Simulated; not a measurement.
# B on Rh(100): change of the work function, part 3 of 5

Aim: the work function of Rh(100) at several coverages of B (bridge site), and the dipole that each adsorbate carries.

Plane-wave DFT, RPBE, built-in PAW (the session's first sound run).

So far, work function, upper face (eV): step 2 (the clean slab) 4.90; step 3 (37 atoms, coverage 0.111 ML, cell 3x3) 5.06.

**4. Adsorbate added, k-mesh 6×6×1, coverage 0.25 ML**

System of this step: BRh16 (B/Rh(100)). The cell holds 17 atoms: 16 Rh and 1 B. Its edges and angles: a = 5.374 Å, b = 5.374 Å, c = 25.570 Å, α = 90.0°, β = 90.0°, γ = 90.0°. Vacuum lies along c.

Another coverage, to see how the dipoles act on each other as their distance changes.

The input, input.yaml:

```yaml
crystal:
  lattice:
    - [5.374011537, 0.0, 0.0]
    - [0.0, 5.374011537, 0.0]
    - [0.0, 0.0, 25.5700982529]
  atoms:
    - { symbol: Rh, position: [0.25, 0.25, 0.3519736182] }
    - { symbol: Rh, position: [0.0, 0.0, 0.4262791599] }
    - { symbol: Rh, position: [0.25, 0.25, 0.5029707461] }
    - { symbol: Rh, position: [0.0, 0.0, 0.5769548638] }
    - { symbol: Rh, position: [0.25, 0.75, 0.3519736182] }
    - { symbol: Rh, position: [0.0, 0.5, 0.4262791599] }
    - { symbol: Rh, position: [0.25, 0.75, 0.5029707461] }
    - { symbol: Rh, position: [0.0, 0.5, 0.5769548638] }
    - { symbol: Rh, position: [0.75, 0.25, 0.3519736182] }
    - { symbol: Rh, position: [0.5, 0.0, 0.4262791599] }
    - { symbol: Rh, position: [0.75, 0.25, 0.5029707461] }
    - { symbol: Rh, position: [0.5, 0.0, 0.5769548638] }
    - { symbol: Rh, position: [0.75, 0.75, 0.3519736182] }
    - { symbol: Rh, position: [0.5, 0.5, 0.4262791599] }
    - { symbol: Rh, position: [0.75, 0.75, 0.5029707461] }
    - { symbol: Rh, position: [0.5, 0.5, 0.5769548638] }
    - { symbol: B, position: [0.25, 0.0, 0.6480263818] }
kpoints:
  mp_grid: { grid: [6, 6, 1] }
hamiltonian:
  xc: rpbe
scf:
  occupations: { method: fermi_dirac, width: 0.1 }
  convergence: { dr2_threshold: 1.0e-08 }
efield:
  axis: 3
  dipole_correction: true
  ramp_position: 0.97
  ramp_width: 0.06
relax:
  f_tol: 0.02
  max_steps: 60
  constraints: [{ sites: [0, 1, 4, 5, 8, 9, 12, 13] }]
output:
  bader: true
  dos: { projected: true, e_range: [-8, 4] }
  write_potential: true
  write_density: true
  volumetric_format: npy
  elf: true
```

Command:

```
> dft run input.yaml --threads 4 --pin off --max-ram 12288MiB --backend cpu --events-out ev --progress --plain --runs-dir out
```

Numbers of over 12 decimals in the logs are rounded to 6 here.

Log:

```text
[...]
Crystal: 17 atoms, lattice volume = 738.464 Å³
Basis set: ecut = 420 eV, 14373 PW (Γ), exchange–correlation on 72×72×360 points (8 copies of the dense FFT grid, shifted against one another)
Bands: 165, of which v1, the nominal top of the filled ones, is band 138 counted from 1 (137 counted from 0)
Symmetry: 4 space group operations
[...]
k-points: 16 of 36
[...]
SCF iter   1: F=—  HF=-102713.830413 eV  |F-HF|=—  |Δ(HF+E_count)|=         —  Δρ=6.08e-3  dr2=3.75e-1  ethr=1.77e-3  p=-0.104 e·Å  D=-2.54e-2 V/Å  ΔV_dip=0.65 eV  dr2_dipole=1.22e-1  V_vac-E_F(+/−)=5.33/4.68 eV  ⟨swp⟩=7.9  Hψ=11192  notcnv=0  defer=48
[...]
SCF iter  10: F=-102713.814672 eV  HF=-102713.814672 eV  |F-HF|=2.39e-8  |Δ(HF+E_count)|=   6.41e-8  Δρ=5.88e-7  dr2=4.71e-9  ethr=3.64e-12  p=-0.067 e·Å  D=-1.64e-2 V/Å  ΔV_dip=0.42 eV  dr2_dipole=1.54e-13  V_vac-E_F(+/−)=5.32/4.90 eV  ⟨swp⟩=17.4  Hψ=20017  notcnv=0
SCF 1 converged in 10 iterations: F = -102713.814672 eV  dr2 = 4.71e-9
[...]
relax step   1: F+E_penalty+E_count = -102713.81467189 eV  Δ(F+E_penalty+E_count) = +0.000e0 eV  max|allowed force component| = 3.265e0 eV/Å  Δτ_max = 0.0000 Å  (10 SCF iters, accepted)
[...]
SCF iter  11: F=-102714.588979 eV  HF=-102714.588979 eV  |F-HF|=2.58e-8  |Δ(HF+E_count)|=   2.37e-7  Δρ=5.19e-7  dr2=3.85e-9  ethr=2.92e-12  p=-0.057 e·Å  D=-1.39e-2 V/Å  ΔV_dip=0.36 eV  dr2_dipole=6.16e-11  V_vac-E_F(+/−)=5.27/4.91 eV  ⟨swp⟩=15.1  Hψ=19080  notcnv=0
SCF 2 converged in 11 iterations: F = -102714.588979 eV  dr2 = 3.85e-9
[...]
relax step   2: F+E_penalty+E_count = -102714.58897876 eV  Δ(F+E_penalty+E_count) = -7.743e-1 eV  max|allowed force component| = 2.191e0 eV/Å  Δτ_max = 0.1948 Å  (11 SCF iters, accepted)
[...]
SCF iter  10: F=-102714.817770 eV  HF=-102714.817770 eV  |F-HF|=3.26e-8  |Δ(HF+E_count)|=   1.05e-7  Δρ=6.28e-7  dr2=7.68e-9  ethr=2.22e-12  p=-0.052 e·Å  D=-1.28e-2 V/Å  ΔV_dip=0.33 eV  dr2_dipole=8.14e-10  V_vac-E_F(+/−)=5.23/4.90 eV  ⟨swp⟩=15.8  Hψ=19469  notcnv=0
SCF 3 converged in 10 iterations: F = -102714.817770 eV  dr2 = 7.68e-9
[...]
relax step   3: F+E_penalty+E_count = -102714.81777043 eV  Δ(F+E_penalty+E_count) = -2.288e-1 eV  max|allowed force component| = 1.208e0 eV/Å  Δτ_max = 0.2000 Å  (10 SCF iters, accepted)
[...]
relax step   4: F+E_penalty+E_count = -102714.86606759 eV  Δ(F+E_penalty+E_count) = -4.830e-2 eV  max|allowed force component| = 7.789e-1 eV/Å  Δτ_max = 0.0790 Å  (10 SCF iters, accepted)
[...]
relax step   5: F+E_penalty+E_count = -102714.89012996 eV  Δ(F+E_penalty+E_count) = -2.406e-2 eV  max|allowed force component| = 2.817e-2 eV/Å  Δτ_max = 0.0250 Å  (10 SCF iters, accepted)
SCF iter   1: F=—  HF=-102714.890918 eV  |F-HF|=—  |Δ(HF+E_count)|=         —  Δρ=2.59e-4  dr2=1.30e-3  ethr=1.19e-5  p=-0.053 e·Å  D=-1.29e-2 V/Å  ΔV_dip=0.33 eV  dr2_dipole=2.22e-4  V_vac-E_F(+/−)=5.23/4.90 eV  ⟨swp⟩=1.7  Hψ=3363  notcnv=0  defer=12
[...]
SCF iter   7: F=-102714.890222 eV  HF=-102714.890222 eV  |F-HF|=4.18e-8  |Δ(HF+E_count)|=   7.84e-8  Δρ=4.65e-7  dr2=2.63e-9  ethr=3.64e-12  p=-0.053 e·Å  D=-1.29e-2 V/Å  ΔV_dip=0.33 eV  dr2_dipole=2.06e-11  V_vac-E_F(+/−)=5.23/4.90 eV  ⟨swp⟩=12.0  Hψ=18595  notcnv=0
SCF 6 converged in 7 iterations: F = -102714.890222 eV  dr2 = 2.63e-9
relax step   6: F+E_penalty+E_count = -102714.89022217 eV  Δ(F+E_penalty+E_count) = -9.221e-5 eV  max|allowed force component| = 5.108e-3 eV/Å  Δτ_max = 0.0038 Å  (7 SCF iters, accepted)
[...]
SCF converged after 7 iterations
Free energy (F): -102714.890222 eV
[...]
Internal energy: -102713.927934 eV  (E = F + TS)
E sigma→0 (E₀):  -102714.409078 eV
Entropy (-TS):   -0.962288 eV (-56.605 meV/atom)
Fermi energy:    3.267553 eV
Dipole field:    D = -0.012869 V/Å  (p = -0.052517 e·Å, saw-weighted, corrected)
Work function:   Φ+ = 5.2321 eV   Φ− = 4.9030 eV
[...]
--- Forces (eV/Å), atoms counted from 1 ---
  atom   1  Rh     0.00000000     0.01901528     0.13069973
  atom   2  Rh     0.00867537     0.00000000     0.06818966
  atom   3  Rh     0.00000000    -0.00127389     0.00074434
  atom   4  Rh     0.00321597     0.00000000     0.00040816
  atom   5  Rh     0.00000000    -0.01901528     0.13069973
  atom   6  Rh     0.07509281     0.00000000    -0.26909020
  atom   7  Rh     0.00000000     0.00127389     0.00074434
  atom   8  Rh    -0.00068209     0.00000000    -0.00510838
  atom   9  Rh     0.00000000     0.03685923     0.07551907
  atom  10  Rh    -0.00867537     0.00000000     0.06818966
  atom  11  Rh     0.00000000     0.00014409     0.00012399
  atom  12  Rh    -0.00321597     0.00000000     0.00040816
  atom  13  Rh     0.00000000    -0.03685923     0.07551907
  atom  14  Rh    -0.07509281     0.00000000    -0.26909020
  atom  15  Rh     0.00000000    -0.00014409     0.00012399
  atom  16  Rh     0.00068209     0.00000000    -0.00510838
  atom  17  B      0.00000000     0.00000000    -0.00292735
  max |Σ_I F_I| component: 4.54e-5 eV/Å
--- Band table (eV; the first three rows and the last of 16) ---
  k-point 0: bands = [... 134 lower, 3.4278, 3.5302, 3.5539, 3.6319, 3.6475, 3.6818, 3.7382, 3.8882, ... 23 higher]
  k-point 1: bands = [... 134 lower, 3.3655, 3.4269, 3.5012, 3.5355, 3.5482, 3.5801, 3.7109, 3.7968, ... 23 higher]
  k-point 2: bands = [... 134 lower, 3.1144, 3.1844, 3.2773, 3.3415, 3.3811, 3.5664, 3.5998, 3.6242, ... 23 higher]
  k-point 15: bands = [... 134 lower, 2.3240, 2.4366, 2.4823, 2.6366, 2.8387, 2.8401, 2.9489, 2.9940, ... 23 higher]
--- Relaxed structure (6 steps of the walk, 6 accepted, 0 SCFs on fresh bases) ---
  F+E_penalty+E_count = -102714.89022217 eV   max|allowed force component| = 5.108e-3 eV/Å
  atoms:
    - { symbol: Rh, position: [0.25, 0.25, 0.351974] }
    - { symbol: Rh, position: [0.0, 0.0, 0.426279] }
    - { symbol: Rh, position: [0.25, 0.251391, 0.503041] }
    - { symbol: Rh, position: [-0.012012, 0.0, 0.580316] }
    - { symbol: Rh, position: [0.25, 0.75, 0.351974] }
    - { symbol: Rh, position: [0.0, 0.5, 0.426279] }
    - { symbol: Rh, position: [0.25, 0.748609, 0.503041] }
    - { symbol: Rh, position: [0.00128905, 0.5, 0.577514] }
    - { symbol: Rh, position: [0.75, 0.25, 0.351974] }
    - { symbol: Rh, position: [0.5, 0.0, 0.426279] }
    - { symbol: Rh, position: [0.75, 0.253487, 0.502686] }
    - { symbol: Rh, position: [0.512012, 0.0, 0.580316] }
    - { symbol: Rh, position: [0.75, 0.75, 0.351974] }
    - { symbol: Rh, position: [0.5, 0.5, 0.426279] }
    - { symbol: Rh, position: [0.75, 0.746513, 0.502686] }
    - { symbol: Rh, position: [0.498711, 0.5, 0.577514] }
    - { symbol: B, position: [0.25, 0.0, 0.630541] }
--- Bader charges: 17 sites ---
  site symbol  charge [e]  shift [e]
     0     Rh     -0.0389     0.0001
     1     Rh      0.0341     0.0001
     2     Rh      0.0304     0.0000
     3     Rh     -0.2361     0.0036
     4     Rh     -0.0389     0.0001
     5     Rh      0.0524     0.0001
     6     Rh      0.0304     0.0000
     7     Rh      0.0173     0.0001
     8     Rh     -0.0404     0.0001
     9     Rh      0.0342     0.0001
    10     Rh     -0.0062     0.0000
    11     Rh     -0.2361     0.0036
    12     Rh     -0.0405     0.0001
    13     Rh      0.0523     0.0001
    14     Rh     -0.0062     0.0000
    15     Rh      0.0173     0.0001
    16      B      0.3749     0.0071
  estimated error of the sums over rays = 4.6e-4 e
```

Run time: 7.4 min. Hardware: 4 threads of Arm Neoverse V1, shared host; peak memory 3.5 GiB; 29 min of CPU time.

The steps of the relaxation:

```
step  energy less that of the first step (eV)  largest force component (eV/Å)
   1                                   0.0000                          3.2654
   2                                  -0.7743                          2.1912
   3                                  -1.0031                          1.2082
   4                                  -1.0514                          0.7789
   5                                  -1.0755                          0.0282
   6                                  -1.0756                          0.0051
```

The run keeps the 4 symmetry operations that it works with, so distortions that break them were not tested.

The atoms that moved most (Å):

| atom | dx | dy | dz | length |
| --- | --- | --- | --- | --- |
| B17 | 0.000 | 0.000 | -0.447 | 0.447 |
| Rh4 | -0.065 | 0.000 | 0.086 | 0.107 |
| Rh12 | 0.065 | 0.000 | 0.086 | 0.107 |
| Rh11 | 0.000 | 0.019 | -0.007 | 0.020 |
| Rh15 | 0.000 | -0.019 | -0.007 | 0.020 |
| Rh16 | -0.007 | 0.000 | 0.014 | 0.016 |
| Rh8 | 0.007 | 0.000 | 0.014 | 0.016 |
| Rh7 | 0.000 | -0.007 | 0.002 | 0.008 |

The relaxed structure:

```xyz
17
Lattice="5.3740 0.0000 0.0000 0.0000 5.3740 0.0000 0.0000 0.0000 25.5701" Properties=species:S:1:pos:R:3
Rh    1.3435    1.3435    9.0000
Rh    0.0000    0.0000   10.9000
Rh    1.3435    1.3510   12.8628
Rh   -0.0646    0.0000   14.8387
Rh    1.3435    4.0305    9.0000
Rh    0.0000    2.6870   10.9000
Rh    1.3435    4.0230   12.8628
Rh    0.0069    2.6870   14.7671
Rh    4.0305    1.3435    9.0000
Rh    2.6870    0.0000   10.9000
Rh    4.0305    1.3622   12.8537
Rh    2.7516    0.0000   14.8387
Rh    4.0305    4.0305    9.0000
Rh    2.6870    2.6870   10.9000
Rh    4.0305    4.0118   12.8537
Rh    2.6801    2.6870   14.7671
B     1.3435    0.0000   16.1230
```

Numbers from this step:

```yaml
energy_at_zero_smearing: -102714.4091 eV
work_function_upper_face: 5.232 eV
work_function_lower_face: 4.903 eV
dipole_along_the_normal: -0.05252 e·Å
step_between_the_vacuum_levels: 0.3291 eV
```

The density of states has structure finer than the step of the table below, so its rows give means over 0.5 eV, whole bins alone (the curve runs from -8 to 1.98 eV). Peaks (eV: height): -3.91: 47.9, -3.10: 34.1, -2.53: 45.9, -2.29: 39.5, -2.17: 39.0, -1.59: 41.2, 0.57: 49.5.

The density of states by energy, zero at the Fermi level; means over each step:

```csv
energy (eV),density of states (states/eV a cell)
-7.5,1.15
-7.0,2.34
-6.5,1.95
-6.0,1.76
-5.5,10.8
-5.0,25.3
-4.5,24.0
-4.0,25.6
-3.5,22.5
-3.0,22.7
-2.5,33.2
-2.0,24.2
-1.5,28.4
-1.0,26.6
-0.5,28.2
0.0,29.5
0.5,27.1
1.0,8.78
1.5,5.77
```

Projected DOS per atom over height of the atomic layer and energy from the Fermi level. Layers: Rh4 Rh4 Rh4 Rh4 B from below.

Ten even steps from '_' (0.00 states/eV) to '@' (2.44 states/eV), each cell a mean:
```
........--
........::
------::..
######++..
@@##**##..
@@++++##..
##++**##::
@@++**%%..
##--==##::
@@%%##%%..
********::
==++++**::
++==++**..
********..
==##**++..
--@@@@::__
__====..__
__________
__________
______..==
______..::
__________
```
Columns: height of the atomic layer (Å) from 9 to 16.1 (not evenly spaced); rows upwards: energy from the Fermi level (eV) from -7.96 to 1.95.

ELF in the ca plane at fractional y = 0.000, with atoms of Rh and B within 0.2 Å of it. It is the smooth field of the valence electrons, not physical close to the nuclei.

Values, 8 rows by 16 columns, each cell a mean:
```
0.16 0.22 0.27 0.65 0.35 0.21 0.26 0.69 0.35 0.23 0.09 0.01 0.00 0.00 0.00 0.00
0.20 0.26 0.25 0.27 0.25 0.26 0.24 0.30 0.23 0.08 0.01 0.00 0.00 0.00 0.00 0.00
0.19 0.25 0.24 0.34 0.25 0.25 0.23 0.39 0.24 0.10 0.02 0.00 0.00 0.00 0.00 0.00
0.16 0.21 0.29 0.73 0.39 0.20 0.29 0.75 0.40 0.36 0.16 0.01 0.00 0.00 0.00 0.00
0.16 0.22 0.27 0.65 0.35 0.21 0.28 0.62 0.55 0.80 0.45 0.06 0.00 0.00 0.00 0.00
0.20 0.26 0.24 0.27 0.25 0.25 0.24 0.29 0.42 0.68 0.60 0.10 0.00 0.00 0.00 0.00
0.19 0.25 0.24 0.35 0.26 0.24 0.24 0.33 0.52 0.76 0.58 0.09 0.00 0.00 0.00 0.00
0.16 0.22 0.29 0.73 0.39 0.20 0.31 0.71 0.50 0.71 0.37 0.04 0.00 0.00 0.00 0.00
```
Columns run along c (16.0 Å, from fractional 0.29 to 0.92 of the cell), rows up along a (5.4 Å). Atoms in or near the plane, at fractional coordinates: Rh at (0.43, 0.00), Rh at (0.58, 0.99), Rh at (0.43, 0.50), Rh at (0.58, 0.51), B at (0.63, 0.25).

Electrostatic potential energy in the ca plane at fractional y = 0.000, with atoms of Rh and B within 0.2 Å of it. With pseudopotentials it is smooth inside the atoms' cores, unlike the true potential.

Values in eV, 8 rows by 16 columns, each cell a mean:
```
  8   6  -4 -59 -15   5  -8 -64 -13   8   9   8   8   8   8   8
  7   3   3  -5   3   3   3  -9   4   8   9   8   8   8   8   8
  7   4   2 -16   0   4   1 -22   1   8   9   8   8   8   8   8
  8   7  -7 -70 -21   6 -11 -73 -18   8   8   8   8   8   8   8
  8   6  -4 -59 -15   5  -4 -55 -14   4   8   8   8   8   8   8
  7   3   3  -4   3   3   4  -2 -34 -16   7   8   8   8   8   8
  7   4   2 -17  -1   4   3 -13 -25  -9   8   8   8   8   8   8
  8   7  -7 -69 -21   6  -8 -68 -17   6   8   8   8   8   8   8
```
Columns run along c (16.0 Å, from fractional 0.29 to 0.92 of the cell; values clipped at the 3rd and 97th percentile), rows up along a (5.4 Å). Atoms in or near the plane, at fractional coordinates: Rh at (0.43, 0.00), Rh at (0.58, 0.99), Rh at (0.43, 0.50), Rh at (0.58, 0.51), B at (0.63, 0.25).

Valence density in the ca plane at fractional y = 0.000, with atoms of Rh and B within 0.2 Å of it. It is the smooth field of the valence electrons, not physical close to the nuclei.

Values in units of 1e0 e/Å³, 8 rows by 16 columns, each cell a mean:
```
 0.1  0.2  0.6  6.5  1.4  0.2  0.8  7.6  1.3  0.0  0.0  0.0  0.0  0.0  0.0  0.0
 0.1  0.3  0.3  0.6  0.3  0.3  0.3  0.9  0.2  0.0  0.0  0.0  0.0  0.0  0.0  0.0
 0.1  0.2  0.3  1.4  0.4  0.3  0.4  1.8  0.4  0.0  0.0  0.0  0.0  0.0  0.0  0.0
 0.0  0.1  0.8  9.2  2.0  0.2  1.0 10.0  1.7  0.1  0.0  0.0  0.0  0.0  0.0  0.0
 0.1  0.2  0.6  6.6  1.5  0.2  0.7  5.8  1.3  0.2  0.0  0.0  0.0  0.0  0.0  0.0
 0.1  0.3  0.3  0.6  0.3  0.3  0.3  0.6  0.7  0.4  0.0  0.0  0.0  0.0  0.0  0.0
 0.1  0.2  0.3  1.4  0.5  0.3  0.3  1.1  0.8  0.3  0.0  0.0  0.0  0.0  0.0  0.0
 0.0  0.1  0.8  9.2  2.0  0.2  1.0  8.6  1.6  0.1  0.0  0.0  0.0  0.0  0.0  0.0
```
Columns run along c (16.0 Å, from fractional 0.29 to 0.92 of the cell), rows up along a (5.4 Å). Atoms in or near the plane, at fractional coordinates: Rh at (0.43, 0.00), Rh at (0.58, 0.99), Rh at (0.43, 0.50), Rh at (0.58, 0.51), B at (0.63, 0.25).

The relaxation took 6 steps and lowered the energy by 1.1 eV; the largest force on the free atoms ends at 0.0051 eV/Å.

By hand: a sheet of dipoles makes a step −p/(ε₀A) in the electron's potential. With e/ε₀ = 180.95 V·Å, p = -0.05252 e·Å and A = 28.88 Å², that is −180.95 × (-0.05252) / 28.88 = +0.329 eV, and the two vacuum levels of the run differ by +0.329 eV.

The covered face has 5.23 eV, +0.33 eV against the clean one; the bare back face has moved by -0.00 eV, a measure of how thin the slab is.

**5. Adsorbate added, k-mesh 6×6×1, coverage 0.5 ML**

System of this step: BRh8 (B/Rh(100)). The cell holds 18 atoms: 16 Rh and 2 B. Its edges and angles: a = 5.374 Å, b = 5.374 Å, c = 25.570 Å, α = 90.0°, β = 90.0°, γ = 90.0°. Vacuum lies along c.

Another coverage, to see how the dipoles act on each other as their distance changes.

input.yaml: that of step 4 with these lines changed.

```diff
@@ -23,2 +23,3 @@
     - { symbol: B, position: [0.25, 0.0, 0.6480263818] }
+    - { symbol: B, position: [0.75, 0.5, 0.6480263818] }
 kpoints:
@@ -45,2 +46 @@
   volumetric_format: npy
-  elf: true
```

Log:

```text
[...]
Crystal: 18 atoms, lattice volume = 738.464 Å³
Basis set: ecut = 420 eV, 14373 PW (Γ), exchange–correlation on 72×72×360 points (8 copies of the dense FFT grid, shifted against one another)
Bands: 167, of which v1, the nominal top of the filled ones, is band 139 counted from 1 (138 counted from 0)
Symmetry: 8 space group operations
[...]
2     Rh     -0.0176     0.0000
     3     Rh     -0.2046     0.0035
     4     Rh     -0.0403     0.0001
     5     Rh      0.0487     0.0001
     6     Rh     -0.0176     0.0000
     7     Rh     -0.2046     0.0035
[...]
14     Rh     -0.0176     0.0000
    15     Rh     -0.2046     0.0035
    16      B      0.4276     0.0069
    17      B      0.4276     0.0069
  estimated error of the sums over rays = 4.5e-4 e
[key lines of the parts left out:]
SCF converged after 8 iterations
Free energy (F): -102871.177309 eV
Fermi energy:    3.434565 eV
Dipole field:    D = -0.012072 V/Å  (p = -0.049265 e·Å, saw-weighted, corrected)
Work function:   Φ+ = 5.1783 eV   Φ− = 4.8697 eV
```

Run time: 7.2 min. Hardware: 4 threads; peak memory 3.5 GiB; 28 min of CPU time.

Relaxation path:

| step | energy less that of the first step (eV) | largest force component (eV/Å) |
| --- | --- | --- |
| 1 | 0.0000 | 3.0666 |
| 2 | -1.5174 | 2.0683 |
| 3 | -2.0296 | 0.9414 |
| 4 | -2.1213 | 0.1518 |
| 5 | -2.1326 | 0.0570 |
| 6 | -2.1337 | 0.0049 |

Forces are held to the 8 operations that the run works with; a distortion that breaks them can't arise in this run.

The atoms that moved most (Å):

| atom | dx | dy | dz | length |
| --- | --- | --- | --- | --- |
| B18 | 0.000 | 0.000 | -0.452 | 0.452 |
| B17 | 0.000 | 0.000 | -0.452 | 0.452 |
| Rh12 | 0.080 | 0.000 | 0.105 | 0.131 |
| Rh4 | -0.080 | 0.000 | 0.105 | 0.131 |
| Rh16 | -0.080 | 0.000 | 0.105 | 0.131 |
| Rh8 | 0.080 | 0.000 | 0.105 | 0.131 |
| Rh15 | 0.000 | -0.011 | -0.013 | 0.017 |
| Rh11 | 0.000 | 0.011 | -0.013 | 0.017 |

The relaxed structure:

```cif
data_structure
_symmetry_space_group_name_H-M 'P 1'
_symmetry_Int_Tables_number 1
_cell_length_a 5.3740
_cell_length_b 5.3740
_cell_length_c 25.5701
_cell_angle_alpha 90.000
_cell_angle_beta 90.000
_cell_angle_gamma 90.000
_cell_volume 738.46
loop_
_atom_site_label
_atom_site_type_symbol
_atom_site_fract_x
_atom_site_fract_y
_atom_site_fract_z
_atom_site_occupancy
Rh1 Rh 0.25000 0.25000 0.35197 1
Rh2 Rh 0.00000 0.00000 0.42628 1
Rh3 Rh 0.25000 0.24798 0.50247 1
Rh4 Rh 0.98519 0.00000 0.58104 1
Rh5 Rh 0.25000 0.75000 0.35197 1
Rh6 Rh 0.00000 0.50000 0.42628 1
Rh7 Rh 0.25000 0.75202 0.50247 1
Rh8 Rh 0.01481 0.50000 0.58104 1
Rh9 Rh 0.75000 0.25000 0.35197 1
Rh10 Rh 0.50000 0.00000 0.42628 1
Rh11 Rh 0.75000 0.25202 0.50247 1
Rh12 Rh 0.51481 0.00000 0.58104 1
Rh13 Rh 0.75000 0.75000 0.35197 1
Rh14 Rh 0.50000 0.50000 0.42628 1
Rh15 Rh 0.75000 0.74798 0.50247 1
Rh16 Rh 0.48519 0.50000 0.58104 1
B17 B 0.25000 0.00000 0.63034 1
B18 B 0.75000 0.50000 0.63034 1
```

The relaxation took 6 steps and lowered the energy by 2.1 eV; the largest force on the free atoms ends at 0.0049 eV/Å.

The covered face has 5.18 eV, +0.28 eV against the clean one; the bare back face has moved by -0.03 eV, a measure of how thin the slab is.

(Part 3 of 5 ends here.)

[Logs are printed without paths, hosts, clocks, repeated set-up lines and the standing remarks that a program may print on its own settings, such as how far it seeks lower states.]

[Hosts, paths, dates, database ids (printed as entryN), source tags and the programs' standing remarks are cut or masked in the printed files.]

[Maps of the electrostatic potential energy from the program leave out the sawtooth potential of an applied field or a dipole correction, so their vacuum need not be flat; planar profiles and work functions include it.]

[The density of states shown here was stored with 400 of the rows of the run's finer table, so its peaks can read low, often by over a quarter, or be missed, and its means over a window can be off by a tenth or more.]
